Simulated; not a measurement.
# Settings and their price: generalised stacking fault on (112) of a Nb-Li solid solution (54 atoms)

The cell holds 54 atoms: 30 Nb and 24 Li. Cell: a = 8.820 Å, b = 4.801 Å, c = 25.206 Å, α = 90.0°, β = 86.1°, γ = 90.0°. It derives from Nb and Li. Bcc Nb lattice (a = 3.3949 Å, the value set for the mixture), cell with z along [112], 3 x 1 x 3 periods; the third cell vector is tilted by 0.583 of 1/2<111> (its sense, twinning or antitwinning, isn't checked) and lengthened by 0.2 Å, so the cell holds one fault; displaced by a Gaussian of 0.01 Å; 24 of 54 Nb sites given to Li at random (lattice constant by Vegard's rule between Nb and Li).

Geometry: as built.

Reference run: Kohn-Sham DFT, PBE, PAW (set soft_2), plane waves, cutoff 420 eV, k-mesh 2×4×1, cold smearing of 0.15 eV.

* r.m.s. force component: 0.5075 eV/Å
* pressure: -10.44 GPa
* spacing of highest filled and lowest empty level: 0.0026 eV
* SCF cycles: 9
* time: 38 s on 8 threads of AMD EPYC 7B13 (Zen 3), shared host

Variants, in no order:
A. support functions high
B. functional LDA
C. dispersion D3(BJ)

Q: Order the variants from the smallest to the largest r.m.s. change of the forces.

A, C, B.

| variant | Δ force, r.m.s. (meV/Å) | share of r.m.s. force (%) |
| --- | --- | --- |
| A. support functions high | 0.101 | 0.0198 |
| C. dispersion D3(BJ) | 9.65 | 1.90 |
| B. functional LDA | 96.7 | 19.1 |

The cell is under 6 Å thick along one periodic direction, so every atom has periodic images of itself close by, which move with it and show among its neighbours and in g(r).

[Hosts, paths, dates, database ids (printed as entryN), source tags and the programs' standing remarks are cut or masked in the printed files.]
